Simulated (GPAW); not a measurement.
# Core-hole calculation of the N K edge in wurtzite (GaN)₁₋ₓ(AlN)ₓ at x = 0, part 3 of 3

Aim: the N K edge in wurtzite (GaN)₁₋ₓ(AlN)ₓ at x = 0, one member of a composition series.

GPAW 26.7.0; X-ray absorption from dipole matrix elements to empty bands, plane-wave PAW revPBE.

So far. Step 5 (Spectrum with XCH, N atom 2): Main maxima below 24 eV (height): 5.4 eV (3.19), 11.0 eV (0.85) and 22.1 eV (1.04). A K edge sees empty p states on the absorber. Step 5 (Spectrum with XCH, N atom 2): The total-energy difference is 406.92 eV. One term is added: -7.82 eV, since the hole is spin-paired here and a spin-polarised one costs that much less in the free atom (computed apart). The photon energy is then 399.10 eV. The functional leaves an error of a few eV in such absolute values.

**7. Spectrum with XCH, Ga atom 1**

The holes are 5.2 Å apart. The excited electron is kept in the cell, where it fills the lowest empty states and screens the hole. After the field has converged, empty bands are computed with the density fixed and the dipole matrix elements are summed.

The absorber has 4 N at 1.95 Å (tetrahedral).

File xas.py:

```python
import numpy as np
from ase import Atoms
from ase.parallel import parprint, paropen
from gpaw import GPAW, PW, FermiDirac, Mixer, MixerDif, setup_paths
from gpaw.test import gen
setup_paths.insert(0, '.')
gen('Ga', name='fch1s', xcname='revPBE', corehole=(1, 0, 1), write_xml=True)
from gpaw.mpi import world
world.barrier()

atoms = Atoms('GaNGaNGaNGaNGaNGaNGaNGaN',
    cell=[[6.378, 0, 0],
     [0, 5.52351, 0],
     [0, 0, 5.185]],
    scaled_positions=[[0, 0.9999953, 0.0004583],
     [0, 0.3332959, 0.1232648],
     [0, 0.3333378, 0.5004393],
     [0, 0.0000372, 0.6236636],
     [0.2500026, 0.5000023, 0.0004527],
     [0.2500383, 0.8332972, 0.1232623],
     [0.2500027, 0.8333307, 0.5004339],
     [0.2500387, 0.5000358, 0.6236602],
     [0.5, 0.0000096, 0.0004475],
     [0.5, 0.3332986, 0.123263],
     [0.5, 0.3333233, 0.5004288],
     [0.5, 0.0000345, 0.6236607],
     [0.7499974, 0.5000023, 0.0004527],
     [0.7499617, 0.8332972, 0.1232623],
     [0.7499973, 0.8333307, 0.5004339],
     [0.7499613, 0.5000358, 0.6236602]],
    pbc=True)
atoms.calc = calc = GPAW(legacy_gpaw=True, mode=PW(500, force_complex_dtype=True), xc='revPBE', setups={0: 'fch1s'},
    kpts={'size': (3, 3, 3), 'gamma': True}, occupations=FermiDirac(0.04),
    charge=-1, mixer=Mixer(0.1, 5, 50), maxiter=150,
    convergence={'density': 0.0001, 'eigenstates': 1e-6}, txt='scf.txt')
energy = atoms.get_potential_energy() + calc.get_reference_energy()
ef = calc.get_fermi_level()
out = dict(energy=energy, fermi=ef, forces=atoms.get_forces().tolist())
parprint(f'all-electron energy {energy:.4f} eV, Fermi level {ef:.4f} eV')
ev = np.array([[calc.get_eigenvalues(k, s) for k in range(len(calc.get_ibz_k_points()))] for s in range(calc.get_number_of_spins())])
out['homo'], out['lumo'], out['counts'] = ev[ev < ef].max(), ev[ev > ef].min(), sorted(set((ev < ef).sum((0, 2)).tolist()))
out['filled'] = (ev[:, 0] < ef).sum(1).tolist()

from ase.units import Ha
from gpaw.xas import dipole_matrix_elements
nb = int(calc.get_number_of_electrons() / 2) + 95
top, nb = nb, nb + 8 + nb // 12
nscf = calc.fixed_density(kpts={'size': (4, 4, 5), 'gamma': True}, nbands=nb,
    convergence={'bands': top, 'eigenstates': 5e-3}, maxiter=60, txt='nscf.txt')
cell = atoms.cell.array
ops = [cell.T @ U.T @ np.linalg.inv(cell.T) for U in nscf.wfs.kd.symmetry.op_scc]
filled = [32]  # bands filled in the ground state, by spin
E = np.arange(-6, 30, 0.1)
fwhm = np.interp(E, [4, 25], [1.82, 3.5])
Y, X, zero, highest = 0, 0, 1e9, 1e9
for spin in range(nscf.get_number_of_spins()):
    wfs = nscf.wfs
    mine = wfs.bd.get_slice()  # this rank's bands
    A = dipole_matrix_elements(wfs.setups[0])
    eps = np.zeros((wfs.kd.nibzkpts, nb))
    d = np.zeros((3, A.shape[1], wfs.kd.nibzkpts, nb), complex)
    for kpt in wfs.kpt_u:
        if kpt.s == spin and 0 in kpt.P_ani:
            eps[kpt.k, mine] = kpt.eps_n * Ha
            d[:, :, kpt.k, mine] = (kpt.weight * wfs.nspins / 2) ** 0.5 * np.inner(A, kpt.P_ani[0])
    world.sum(eps)
    world.sum(d)
    T = np.einsum('amkn,bmkn->abkn', d, d.conj()).real
    T = sum(np.einsum('ai,ijkn,bj->abkn', R, T, R) for R in ops) / len(ops)
    empty = np.ones_like(eps, bool) & (np.arange(nb) >= filled[spin])
    zero, highest = min(zero, eps[empty].min()), min(highest, eps[:, top - 1].min())
    lines = [(eps, T, empty)] if spin == 0 else lines + [(eps, T, empty)]
for eps, T, empty in lines:
    f = np.einsum('aakn->akn', T).reshape(3, -1)
    x = eps.ravel() - zero
    w = np.interp(x, E, fwhm) / 2.35482
    g = np.exp(-0.5 * ((E[:, None] - x) / w) ** 2) / (w * (2 * np.pi) ** 0.5)
    Y = Y + (f * empty.ravel()) @ g.T
    X = X + (f * ~empty.ravel()) @ g.T
out.update(E=E.round(2).tolist(), xas=Y.tolist(), xes=X.tolist(), zero=zero, valid=highest - zero, nk=len(eps), nb=nb)
for i in range(0, len(E), 10):
    parprint(f'{E[i]:7.2f}', *(f'{v:10.3e}' for v in Y[:, i]))
import json
with paropen('out.json', 'w') as f:
    json.dump(out, f)
```

Launch:

```sh
OMP_NUM_THREADS=1 mpirun -n 4 gpaw python xas.py
```

Numbers of over 12 decimals in the logs are rounded to 6 here.

The log of the run:

```text
Input parameters:
  charge: -1
  convergence: {density: 0.0001,
                eigenstates: 1e-06}
  kpts: {gamma: True,
         size: (3, 3, 3)}
  maxiter: 150
  mixer: {backend: pulay,
          beta: 0.1,
          method: separate,
          nmaxold: 5,
          weight: 50}
  mode: {ecut: 500.0,
         force_complex_dtype: True,
         name: pw}
  occupations: {fixmagmom: False,
[...]
*p    :     0.587383
*d    :     0.000000
--------------------------------

Diagonalizing with gridspacing h=0.050

state   all-electron     PAW
-------------------------------
4s:      -0.716397    -0.716622
4p:      -0.412617    -0.412811
*d:                   -0.113185
*f:                   -0.025350
-------------------------------
all-electron energy -424659.9643 eV, Fermi level 10.5056 eV
[...]
28.00  1.272e-07  1.277e-07  1.283e-07
  29.00  1.193e-07  1.194e-07  9.719e-08
[key lines of the parts left out:]
Converged after 18 iterations.
Dipole moment: (-0.000000, 4.686964, -6.044902) |e|*Ang
Free energy:    -93.183854
Fermi level: 10.50558
```

Elapsed: 99 s, on 4 MPI ranks of Arm Neoverse V2, shared host; peak memory 0.42 GiB; 6.6 min of CPU time.

The Ga K spectrum, Ga atom 1, excited-electron core hole (neutral cell) (energy from the bottom of the conduction band, which holds the excited electron; intensity scaled to a mean of 1 over the first 20 eV; polarised curves are means over the symmetry-equivalent atoms):

```tsv
E (eV)	isotropic	ε ⊥ c	ε ∥ c
-2.0	0.00	0.00	0.00
-1.4	0.00	0.00	0.00
-0.8	0.00	0.00	0.00
-0.2	0.00	0.00	0.00
0.4	0.01	0.01	0.01
1.0	0.06	0.06	0.06
1.6	0.21	0.21	0.21
2.2	0.52	0.54	0.50
2.8	0.91	0.94	0.87
3.4	1.15	1.16	1.12
4.0	1.14	1.12	1.18
4.6	1.06	0.97	1.23
5.2	1.10	0.92	1.45
5.8	1.26	1.03	1.72
6.4	1.47	1.27	1.88
7.0	1.75	1.67	1.90
7.6	2.01	2.15	1.73
8.2	2.04	2.38	1.37
8.8	1.79	2.18	1.00
9.4	1.44	1.74	0.84
10.0	1.21	1.36	0.92
10.6	1.12	1.12	1.10
11.2	1.06	0.99	1.22
11.8	0.97	0.86	1.20
12.4	0.84	0.73	1.06
13.0	0.72	0.62	0.91
13.6	0.63	0.54	0.79
14.2	0.59	0.51	0.75
14.8	0.61	0.53	0.77
15.4	0.67	0.58	0.83
16.0	0.75	0.66	0.92
16.6	0.83	0.74	1.02
17.2	0.92	0.83	1.10
17.8	1.00	0.93	1.13
18.4	1.05	1.03	1.10
19.0	1.07	1.10	1.01
19.6	1.04	1.12	0.88
20.2	0.99	1.10	0.77
20.8	0.94	1.05	0.71
21.4	0.89	0.99	0.69
22.0	0.85	0.93	0.68
22.6	0.81	0.88	0.68
23.2	0.78	0.82	0.69
23.8	0.76	0.78	0.74
24.4	0.77	0.75	0.82
25.0	0.79	0.74	0.91
```

Main maxima below 24 eV (height): 3.6 eV (1.17), 8.0 eV (2.07) and 18.8 eV (1.07). 

The energy difference (zero at 10403 eV) isn't read as a photon energy: for so heavy an absorber the terms left out (the hole's spin, the functional's error) amount to tens of eV or more.

**8. What came out**

| Property | Result |
| --- | --- |
| absorber and edge | N K, atom 2 of the ground-state input (counted from 1) |
| surroundings | 4 Ga at 1.95 Å (tetrahedral) |
| highest intensity below 16 eV | 5.4 eV above the zero, height 3.19 |
| photon energy of the zero, with the added terms | 399.1 eV (raw 406.9 eV; uncertain by a few eV) |

In words: The N K edge of atom 2, with 4 Ga at 1.95 Å (tetrahedral), has its highest intensity of the first 16 eV at 5.4 eV above the zero, near 405 eV in photon energy (uncertain by a few eV), 3.2 times the mean level of the first 20 eV (Gaussian full width 0.9 eV up to 4 eV, rising linearly to 3.5 eV at 25 eV). At the N K edge of atom 2 polarisation matters most near 5.5 eV, where the curves differ by 1.0 on this scale. The holes are only 5.2 Å apart, so the shape is probably not converged with cell size; no larger cell was run here. The mesh is coarse (0.28 Å⁻¹ between points), so small maxima may be mesh ripples. Lifetime broadening is put in by hand, and intensities beyond about 20 eV depend on it and on the partial waves.

[Banner, clock and machine lines of the logs are left out without a mark of their own.]

[Logs are printed without paths, hosts, clocks, repeated set-up lines and the standing remarks that a program may print on its own settings, such as how far it seeks lower states.]

[Hosts, paths, dates, database ids (printed as entryN), source tags and the programs' standing remarks are cut or masked in the printed files.]

[Lists of maxima count a maximum above −3 eV only where it reaches 4 % of the highest in the window and stands out from its surroundings by 2 % of it (1.5 % where it reaches 55 %); shoulders and weaker maxima are passed over, and of the rest the first, up to two pre-edge ones and the few strongest are named.]
